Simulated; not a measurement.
# Simulated STM of Pt(321)

What would an STM show on Pt(321) at several biases?

Calculated with an electronic-structure code; plane-wave DFT, PBE-D3(BJ), built-in PAW, in the first sound run; inputs show where later runs differ.

This is a report of a sequence of runs, with most program output left out.

## 1. Starting point

The cell holds 18 atoms: 18 Pt. Cell: a = 4.801 Å, b = 6.198 Å, c = 25.905 Å, α = 90.0°, β = 90.0°, γ = 105.0°. Vacuum lies along c.

## 2. Relaxing the slab

The structure is relaxed first, because levels and dipoles at a surface follow the positions of the outer atoms.

Input file input.yaml:

```yaml
crystal:
  lattice:
    - [4.8009999, 0.0, 0.0]
    - [-1.6003333, 5.98789891, 0.0]
    - [0.0, 0.0, 25.9051445805]
  atoms:
    - { symbol: Pt, position: [0.28571429, 0.35714286, 0.3281201529] }
    - { symbol: Pt, position: [0.71428571, 0.14285714, 0.3483413114] }
    - { symbol: Pt, position: [0.14285714, 0.92857143, 0.3685624698] }
    - { symbol: Pt, position: [0.57142857, 0.71428571, 0.3887836283] }
    - { symbol: Pt, position: [0.0, 0.5, 0.4090047868] }
    - { symbol: Pt, position: [0.42857143, 0.28571429, 0.4292259453] }
    - { symbol: Pt, position: [0.85714286, 0.07142857, 0.4494471038] }
    - { symbol: Pt, position: [0.28571429, 0.85714286, 0.4696682623] }
    - { symbol: Pt, position: [0.71428571, 0.64285714, 0.4898894208] }
    - { symbol: Pt, position: [0.14285714, 0.42857143, 0.5101105792] }
    - { symbol: Pt, position: [0.57142857, 0.21428571, 0.5303317377] }
    - { symbol: Pt, position: [0.0, 0.0, 0.5505528962] }
    - { symbol: Pt, position: [0.42857143, 0.78571429, 0.5707740547] }
    - { symbol: Pt, position: [0.85714286, 0.57142857, 0.5909952132] }
    - { symbol: Pt, position: [0.28571429, 0.35714286, 0.6112163717] }
    - { symbol: Pt, position: [0.71428571, 0.14285714, 0.6314375302] }
    - { symbol: Pt, position: [0.14285714, 0.92857143, 0.6516586886] }
    - { symbol: Pt, position: [0.57142857, 0.71428571, 0.6718798471] }
kpoints:
  mp_grid: { grid: [6, 5, 1] }
hamiltonian:
  xc: pbe
  dispersion: d3bj
scf:
  occupations: { method: fermi_dirac, width: 0.1 }
  convergence: { dr2_threshold: 1.0e-08 }
efield:
  axis: 3
  dipole_correction: true
  ramp_position: 0.97
  ramp_width: 0.06
relax:
  f_tol: 0.015
  max_steps: 90
  constraints: [{ sites: [0, 1, 2, 3, 4, 5] }]
output:
  write_potential: true
  write_density: true
  volumetric_format: npy
```

On the command line:

```sh
> dft run input.yaml --threads 8 --pin off --max-ram 12288MiB --backend cpu --events-out ev --progress --plain --runs-dir out
```

Run time: 4.5 min. Hardware: 8 threads of Arm Neoverse V2, shared host; peak memory 5.6 GiB; 34 min of CPU time.

Step by step:

```tsv
step	energy less that of the first step (eV)	largest force component (eV/Å)
1	0.0000	1.1196
2	-0.2270	0.7085
3	-0.2683	0.0743
4	-0.2708	0.0164
5	-0.2709	0.0050
```

The atoms that moved most (Å):

```tsv
atom	dx	dy	dz	length
Pt15	0.033	0.008	0.205	0.208
Pt14	0.080	-0.061	0.130	0.164
Pt18	0.025	0.096	-0.114	0.152
Pt16	0.026	0.025	0.078	0.086
Pt10	0.007	-0.042	0.056	0.071
Pt13	0.031	-0.057	-0.024	0.069
Pt9	0.033	-0.042	0.023	0.058
Pt8	0.011	-0.024	0.041	0.049
```

Numbers from this step:

- energy at zero smearing: -225417.9899 eV
- work function, upper face: 5.367 eV
- work function, lower face: 5.308 eV
- dipole along the normal: -0.009479 e·Å
- step between the vacuum levels: 0.05967 eV

The relaxation took 5 steps and lowered the energy by 0.27 eV; the largest force on the free atoms ends at 0.0050 eV/Å.

The work function of the upper face is 5.37 eV.

## 3. Images and spectra

This step: plane-wave DFT, PBE-D3(BJ), built-in PAW; Tersoff-Hamann images.

In the Tersoff-Hamann model the current follows the density of the states between the Fermi level and the bias, at the tip's place. That density is a faint tail, so the mesh is dense, empty bands are added and converged tightly, and narrow windows give the spectrum.

Input file input.yaml:

```yaml
crystal:
  lattice:
    - [4.8009999, 0.0, 0.0]
    - [-1.6003333, 5.98789891, 0.0]
    - [0.0, 0.0, 25.9051445805]
  atoms:
    - { symbol: Pt, position: [0.28571429, 0.35714286, 0.3281201529] }
    - { symbol: Pt, position: [0.71428571, 0.14285714, 0.3483413114] }
    - { symbol: Pt, position: [0.14285714, 0.92857143, 0.3685624698] }
    - { symbol: Pt, position: [0.57142857, 0.71428571, 0.3887836283] }
    - { symbol: Pt, position: [0.0, 0.5, 0.4090047868] }
    - { symbol: Pt, position: [0.42857143, 0.28571429, 0.4292259453] }
    - { symbol: Pt, position: [0.8557958076, 0.0691272913, 0.4509516811] }
    - { symbol: Pt, position: [0.2867219089, 0.8531143323, 0.4712520918] }
    - { symbol: Pt, position: [0.7188084457, 0.6358559938, 0.4907824096] }
    - { symbol: Pt, position: [0.142001927, 0.4215794742, 0.512284651] }
    - { symbol: Pt, position: [0.5689692852, 0.2131583545, 0.5320164067] }
    - { symbol: Pt, position: [0.0002576473, -0.0035392512, 0.5517043925] }
    - { symbol: Pt, position: [0.4319725664, 0.7762644725, 0.569831102] }
    - { symbol: Pt, position: [0.8703175171, 0.5612141184, 0.5960171897] }
    - { symbol: Pt, position: [0.2930436282, 0.358452539, 0.6191240892] }
    - { symbol: Pt, position: [0.7209886953, 0.1469664084, 0.6344419385] }
    - { symbol: Pt, position: [0.1528463494, 0.9325639496, 0.6516584807] }
    - { symbol: Pt, position: [0.58201194, 0.7303860396, 0.6674719118] }
kpoints:
  mp_grid: { grid: [14, 10, 1] }
hamiltonian:
  xc: pbe
  dispersion: d3bj
scf:
  occupations: { method: fermi_dirac, width: 0.05 }
  convergence: { dr2_threshold: 1.0e-09 }
  n_extra_bands: 34
efield:
  axis: 3
  dipole_correction: true
  ramp_position: 0.97
  ramp_width: 0.06
output:
  band_densities:
    - { e_range: [-0.1, 0] }
    - { e_range: [-0.5, 0] }
    - { e_range: [-1.0, 0] }
    - { e_range: [0, 0.1] }
    - { e_range: [0, 0.5] }
    - { e_range: [0, 1.0] }
    - { e_range: [-2.0, -1.8] }
    - { e_range: [-1.8, -1.6] }
    - { e_range: [-1.6, -1.4] }
    - { e_range: [-1.4, -1.2] }
    - { e_range: [-1.2, -1.0] }
    - { e_range: [-1.0, -0.8] }
    - { e_range: [-0.8, -0.6] }
    - { e_range: [-0.6, -0.4] }
    - { e_range: [-0.4, -0.2] }
    - { e_range: [-0.2, 0.0] }
    - { e_range: [0.0, 0.2] }
    - { e_range: [0.2, 0.4] }
    - { e_range: [0.4, 0.6] }
    - { e_range: [0.6, 0.8] }
    - { e_range: [0.8, 1.0] }
    - { e_range: [1.0, 1.2] }
    - { e_range: [1.2, 1.4] }
    - { e_range: [1.4, 1.6] }
    - { e_range: [1.6, 1.8] }
    - { e_range: [1.8, 2.0] }
  band_residual_tolerance: 0.0001
  dos: { projected: true, e_range: [-5, 4] }
  write_potential: true
  write_density: true
  volumetric_format: npy
```

Elapsed: 5.9 min, on 8 threads; peak memory 9.2 GiB; 47 min of CPU time.

Numbers from this step:

```yaml
energy_at_zero_smearing: -225417.9617 eV
work_function_upper_face: 5.365 eV
work_function_lower_face: 5.307 eV
dipole_along_the_normal: -0.009165 e·Å
decay_constant_at_minus_0p1_v: 1.290 Å⁻¹
decay_constant_at_minus_0p5_v: 1.304 Å⁻¹
decay_constant_at_minus_1_v: 1.327 Å⁻¹
decay_constant_at_plus_0p1_v: 1.282 Å⁻¹
decay_constant_at_plus_0p5_v: 1.207 Å⁻¹
decay_constant_at_plus_1_v: 1.192 Å⁻¹
step_between_the_vacuum_levels: 0.05769 eV
```

Tip height over the top atom over a1 and a2. Constant current at the density 1.108e-06 e/Å^3, sample bias +0.1 V.

Ten even steps from '_' (3.43 Å) to '@' (4.35 Å):
```
**++++++++++********############****
**************######%%%%%%%%%%######
##**********####%%%%%%@@@@%%%%%%####
##********####%%%%@@@@@@@@@@@@%%%%##
##********####%%@@@@@@@@@@@@@@%%%%##
**********##%%%%@@@@@@@@@@@@@@%%%%##
****++****##%%%%@@@@@@@@@@@@@@%%####
++++++++**####%%@@@@@@@@@@@@%%%%##**
++====++****##%%%%@@@@@@@@%%%%##**++
==--====++**####%%%%%%%%%%####**++==
--::----==++**##############**++==--
::::::--====++************++++==--::
......::--====++++++++++++==----::..
______..::----==========----::....__
______....::::----------::::....____
________....::::::::::::......______
______......::::::::::........______
........::::::::::::::::............
::::::::::::::::::::::::::::::::::::
------------------------------------
====================================
++++++++++++++++++++++++**++++++++++
++++++++++++++**********####********
```
Columns: a1 from 0 to 0.944; rows upwards: a2 from 0 to 0.978.

Tip height over the top atom over a1 and a2. Constant current at the density 8.718e-06 e/Å^3, sample bias +0.5 V.

Ten even steps from '_' (3.55 Å) to '@' (4.30 Å):
```
**++++++++++********##########******
**************######%%%%%%%%%%####**
************####%%%%%%%%@@%%%%%%####
##********####%%%%@@@@@@@@@@@@%%%%##
##********##%%%%@@@@@@@@@@@@@@%%%%##
**********##%%%%@@@@@@@@@@@@@@%%%%##
**********##%%%%@@@@@@@@@@@@@@%%####
++++++++**####%%@@@@@@@@@@@@%%####**
++====++****##%%%%@@@@@@%%%%####**++
========++**####%%%%%%%%%%####**++==
--------==++****##########**++++==--
::::::----==++++**********++==----::
......::----====++++++++====--::::..
______..::::----======----::::....__
________....::::----::::::....______
________......::::::::......________
________......................______
....................................
::::::::::::::::::::::::::::::::::::
--::::------------------------------
==----------========================
==============++++++++++++++++++++++
++++++++++++++++******************++
```
Columns: a1 from 0 to 0.944; rows upwards: a2 from 0 to 0.978.

Tip height over the top atom over a1 and a2. Constant current at the density 1.342e-06 e/Å^3, sample bias -0.1 V.

Values in Å, 12 rows by 16 columns, each cell a mean:
```
4.06 4.06 4.06 4.07 4.07 4.08 4.09 4.11 4.12 4.14 4.14 4.14 4.13 4.11 4.09 4.08
4.12 4.11 4.10 4.11 4.13 4.15 4.18 4.21 4.23 4.25 4.26 4.25 4.24 4.21 4.18 4.15
4.12 4.10 4.09 4.11 4.14 4.18 4.22 4.26 4.29 4.31 4.31 4.30 4.28 4.24 4.20 4.16
4.05 4.03 4.03 4.06 4.11 4.16 4.21 4.26 4.29 4.31 4.30 4.29 4.25 4.21 4.15 4.10
3.92 3.90 3.92 3.97 4.03 4.09 4.15 4.20 4.23 4.24 4.23 4.20 4.16 4.10 4.04 3.97
3.73 3.73 3.76 3.83 3.90 3.97 4.03 4.07 4.10 4.10 4.09 4.05 4.00 3.93 3.85 3.78
3.52 3.53 3.58 3.66 3.73 3.80 3.86 3.89 3.91 3.90 3.88 3.83 3.77 3.70 3.62 3.55
3.38 3.41 3.46 3.52 3.58 3.63 3.67 3.69 3.70 3.68 3.65 3.61 3.55 3.49 3.44 3.40
3.43 3.46 3.49 3.53 3.57 3.59 3.60 3.60 3.59 3.57 3.54 3.51 3.48 3.45 3.43 3.42
3.61 3.64 3.67 3.69 3.71 3.71 3.70 3.68 3.66 3.64 3.63 3.61 3.60 3.59 3.58 3.59
3.81 3.83 3.85 3.87 3.87 3.87 3.86 3.85 3.83 3.82 3.82 3.81 3.80 3.79 3.79 3.80
3.98 3.99 3.99 4.00 4.01 4.01 4.01 4.01 4.01 4.01 4.02 4.01 4.01 3.99 3.98 3.98
```
Columns: a1 from 0 to 0.944; rows upwards: a2 from 0 to 0.978.

Tip height over the top atom over a1 and a2. Constant current at the density 4.712e-06 e/Å^3, sample bias -0.5 V.

Values in Å, 12 rows by 16 columns, each cell a mean:
```
4.06 4.06 4.07 4.07 4.07 4.07 4.08 4.09 4.10 4.11 4.12 4.11 4.11 4.09 4.08 4.07
4.12 4.11 4.11 4.11 4.12 4.14 4.16 4.19 4.21 4.23 4.23 4.22 4.21 4.19 4.16 4.14
4.12 4.10 4.10 4.11 4.14 4.17 4.21 4.24 4.27 4.28 4.28 4.27 4.25 4.22 4.18 4.15
4.06 4.04 4.05 4.08 4.12 4.17 4.21 4.25 4.27 4.28 4.28 4.26 4.23 4.19 4.14 4.09
3.94 3.94 3.96 4.00 4.06 4.11 4.16 4.19 4.22 4.22 4.21 4.18 4.14 4.09 4.03 3.98
3.78 3.79 3.83 3.88 3.95 4.01 4.05 4.09 4.10 4.10 4.08 4.04 3.99 3.93 3.87 3.81
3.60 3.62 3.67 3.73 3.80 3.85 3.90 3.92 3.93 3.92 3.90 3.85 3.80 3.73 3.67 3.62
3.46 3.49 3.54 3.60 3.66 3.70 3.74 3.75 3.75 3.73 3.70 3.66 3.61 3.55 3.50 3.47
3.48 3.51 3.56 3.60 3.63 3.66 3.67 3.67 3.65 3.63 3.60 3.57 3.54 3.51 3.48 3.47
3.63 3.67 3.70 3.73 3.74 3.75 3.74 3.72 3.70 3.68 3.66 3.64 3.62 3.61 3.60 3.61
3.82 3.85 3.87 3.88 3.89 3.88 3.87 3.85 3.84 3.82 3.81 3.80 3.80 3.79 3.79 3.80
3.98 3.99 4.00 4.01 4.01 4.00 4.00 3.99 3.99 3.99 4.00 3.99 3.99 3.98 3.97 3.97
```
Columns: a1 from 0 to 0.944; rows upwards: a2 from 0 to 0.978.

Density over a1 and a2. Constant height 4 Å over the top atom, sample bias +1 V.

Ten even steps from '0' (0.66 × 1e-5 e/Å³) to '9' (3.09 × 1e-5 e/Å³):
```
333333334445554443
433333445566666554
444444456677777655
444444567788887765
444445567899998765
433445678999998755
333345678999987654
323334567899876543
222234567787765433
111223456666554322
111122344555433211
000112233333322110
000011222222211100
000001111111110000
000000011111000000
000000000000000000
000000000000000000
000000000000000000
000000111111111000
111111111111111111
111111122222222222
222222222333333322
333233333444444433
```
Columns: a1 from 0 to 0.944; rows upwards: a2 from 0 to 0.978.

The local density of states 4 A over the top atom by energy, zero at the Fermi level; values in e/(Å³ eV):

```tsv
energy (eV)	mean over the cell	over Pt (atom 18)
-1.90	1.8e-6	2.4e-6
-1.70	2.5e-6	4.1e-6
-1.50	2.7e-6	4.8e-6
-1.30	5.1e-6	8.0e-6
-1.10	6.8e-6	1.1e-5
-0.90	6.8e-6	1.5e-5
-0.70	8.7e-6	2.0e-5
-0.50	7.1e-6	1.6e-5
-0.30	7.6e-6	1.7e-5
-0.10	1.2e-5	2.9e-5
-0.05	1.3e-5	3.3e-5
0.05	1.1e-5	2.9e-5
0.10	2.0e-5	4.7e-5
0.30	2.1e-5	4.3e-5
0.50	1.1e-5	2.1e-5
0.70	9.4e-6	1.8e-5
0.90	1.3e-5	2.3e-5
1.10	1.3e-5	2.4e-5
1.30	1.6e-5	3.0e-5
1.50	2.2e-5	4.1e-5
1.70	9.0e-5	1.7e-4
1.90	6.4e-5	1.3e-4
```

States from 0 to 0.5 eV. Table of planar mean of the window's density by height over the top atom:

```tsv
height over the top atom (Å)	planar mean of the window's density (e/Å³)
1.50	0.00292
1.75	0.00170
2.00	9.7e-4
2.25	5.5e-4
2.50	3.1e-4
2.75	1.7e-4
3.00	9.6e-5
3.25	5.3e-5
3.50	2.9e-5
3.75	1.6e-5
4.00	8.7e-6
4.25	4.8e-6
4.50	2.6e-6
4.75	1.4e-6
5.00	7.7e-7
5.25	4.2e-7
5.50	2.3e-7
5.75	1.2e-7
6.00	6.8e-8
6.25	3.7e-8
6.50	2.0e-8
6.75	1.1e-8
7.00	5.9e-9
```

Projected DOS per atom over height of the atomic layer and energy from the Fermi level. Layers: Pt Pt Pt Pt Pt Pt Pt Pt Pt Pt Pt Pt Pt Pt Pt2 Pt2 from below.

Ten even steps from '0' (0.14 states/eV) to '9' (2.80 states/eV), each cell a mean:
```
0000000000000000
0000000000000000
0000000000000000
0000000000000000
0000000000000000
0000000000000000
0000000000000000
0000000000000000
2111111111111122
6655566655666555
9766565455555567
9755433344344457
7674333433444466
7665434444444456
7554434333343555
8664444333344456
7655433344333456
6777666666655666
4555545566554455
3556655555665665
2444554444554545
1233443333334433
```
Columns: height of the atomic layer (Å) from 8.5 to 17.1 (not evenly spaced); rows upwards: energy from the Fermi level (eV) from -4.97 to 3.92.

Band density in the cb plane at fractional x = 0.142, with atoms of Pt within 0.2 Å of it.

Ten steps, logarithmic in the rise over the least value, from '0' (0.00 × 1e-2 Å⁻³) to '9' (9.55 × 1e-2 Å⁻³), each cell a mean:
```
00001357899851245542588763379999753100000000
00001368998742467763355542379998742100000000
00001357888532577874122221268987532100000000
00001235666311468764101221135765321000000000
00000122332222256642111222112443211000000000
00000111112455323321111122221121110000000000
00011111124687521234331122221111000000000000
00122322136888632467764112211110000000000000
01234443236887523688886212333321000000000000
01346666424666413799996313566531000000000000
01356787522333213798885225787642000000000000
01356788520112212577764125777531000000000000
01245676420112211234432124676421000000000000
01123454210112221111233323454211110000000000
00112222233112221101356642222333321000000000
00001123566411221102478763125776532100000000
00001235888731122212688874157998642100000000
```
Columns run along c (16.0 Å, from fractional 0.24 to 0.86 of the cell), rows up along b (6.2 Å). Atoms in or near the plane, at fractional coordinates: Pt at (0.37, 0.93), Pt at (0.51, 0.42), Pt at (0.65, 0.93).

Band density in the cb plane at fractional x = 0.142, with atoms of Pt within 0.2 Å of it.

Ten steps, logarithmic in the rise over the least value, from '0' (0.00 Å⁻³) to '9' (0.43 Å⁻³), each cell a mean:
```
00001357899851245532477763379999753100000000
00001368999742367753355531379998742100000000
00001357888632478764122221268887532100000000
00001245666421467763101221135665421000000000
00000123332222246642101222212333211000000000
00000111112455323321111223321111110000000000
00011111124677521234421123321111100000000000
00122332236887622467753122221110000000000000
01234554225787523789885212233321000000000000
01246776424665414799996313566531000000000000
01356888632333213788986325777642100000000000
01356888631122112467764135787642100000000000
01246677520112211234432124676431100000000000
01234544310112221111223323454221110000000000
00122322233112222101356542222333321000000000
00011224666421222102467753135666531000000000
00001236888741122212577864258988642100000000
```
Columns run along c (16.0 Å, from fractional 0.24 to 0.86 of the cell), rows up along b (6.2 Å). Atoms in or near the plane, at fractional coordinates: Pt at (0.37, 0.93), Pt at (0.51, 0.42), Pt at (0.65, 0.93).

Band density in the cb plane at fractional x = 0.142, with atoms of Pt within 0.2 Å of it.

Values in Å⁻³, 9 rows by 16 columns, each cell a mean:
```
0.00 0.01 0.24 0.62 0.19 0.06 0.10 0.07 0.15 0.05 0.63 0.47 0.03 0.00 0.00 0.00
0.00 0.01 0.14 0.32 0.06 0.14 0.21 0.02 0.02 0.02 0.27 0.23 0.02 0.00 0.00 0.00
0.00 0.00 0.02 0.03 0.03 0.05 0.07 0.01 0.02 0.02 0.02 0.03 0.01 0.00 0.00 0.00
0.00 0.01 0.01 0.04 0.22 0.05 0.04 0.08 0.01 0.02 0.01 0.01 0.00 0.00 0.00 0.00
0.01 0.05 0.09 0.05 0.27 0.06 0.28 0.42 0.04 0.03 0.04 0.01 0.00 0.00 0.00 0.00
0.01 0.16 0.33 0.06 0.05 0.02 0.26 0.50 0.06 0.16 0.18 0.02 0.00 0.00 0.00 0.00
0.01 0.13 0.30 0.06 0.01 0.01 0.06 0.12 0.02 0.15 0.14 0.02 0.00 0.00 0.00 0.00
0.00 0.03 0.03 0.02 0.01 0.02 0.01 0.03 0.08 0.03 0.03 0.03 0.01 0.00 0.00 0.00
0.00 0.01 0.08 0.32 0.08 0.01 0.01 0.11 0.25 0.03 0.29 0.24 0.02 0.00 0.00 0.00
```
Columns run along c (16.0 Å, from fractional 0.24 to 0.86 of the cell), rows up along b (6.2 Å). Atoms in or near the plane, at fractional coordinates: Pt at (0.37, 0.93), Pt at (0.51, 0.42), Pt at (0.65, 0.93).

By hand: a state at energy E under a flat barrier decays with κ = 0.512 √(barrier in eV) Å⁻¹. For the window at +0.1 V the mean barrier is 5.36 − (+0.05) = 5.31 eV, so κ = 1.18 Å⁻¹ for states at the zone centre; the fit gives 1.28 Å⁻¹. It is larger, as for states with momentum along the surface, which decay faster.

Over the biases and setpoints the corrugation runs from 0.67 to 1.4 Å.

(Part 1 of 2 ends here.)

[Logs are printed without paths, hosts, clocks, repeated set-up lines and the standing remarks that a program may print on its own settings, such as how far it seeks lower states.]

[Hosts, paths, dates, database ids (printed as entryN), source tags and the programs' standing remarks are cut or masked in the printed files.]
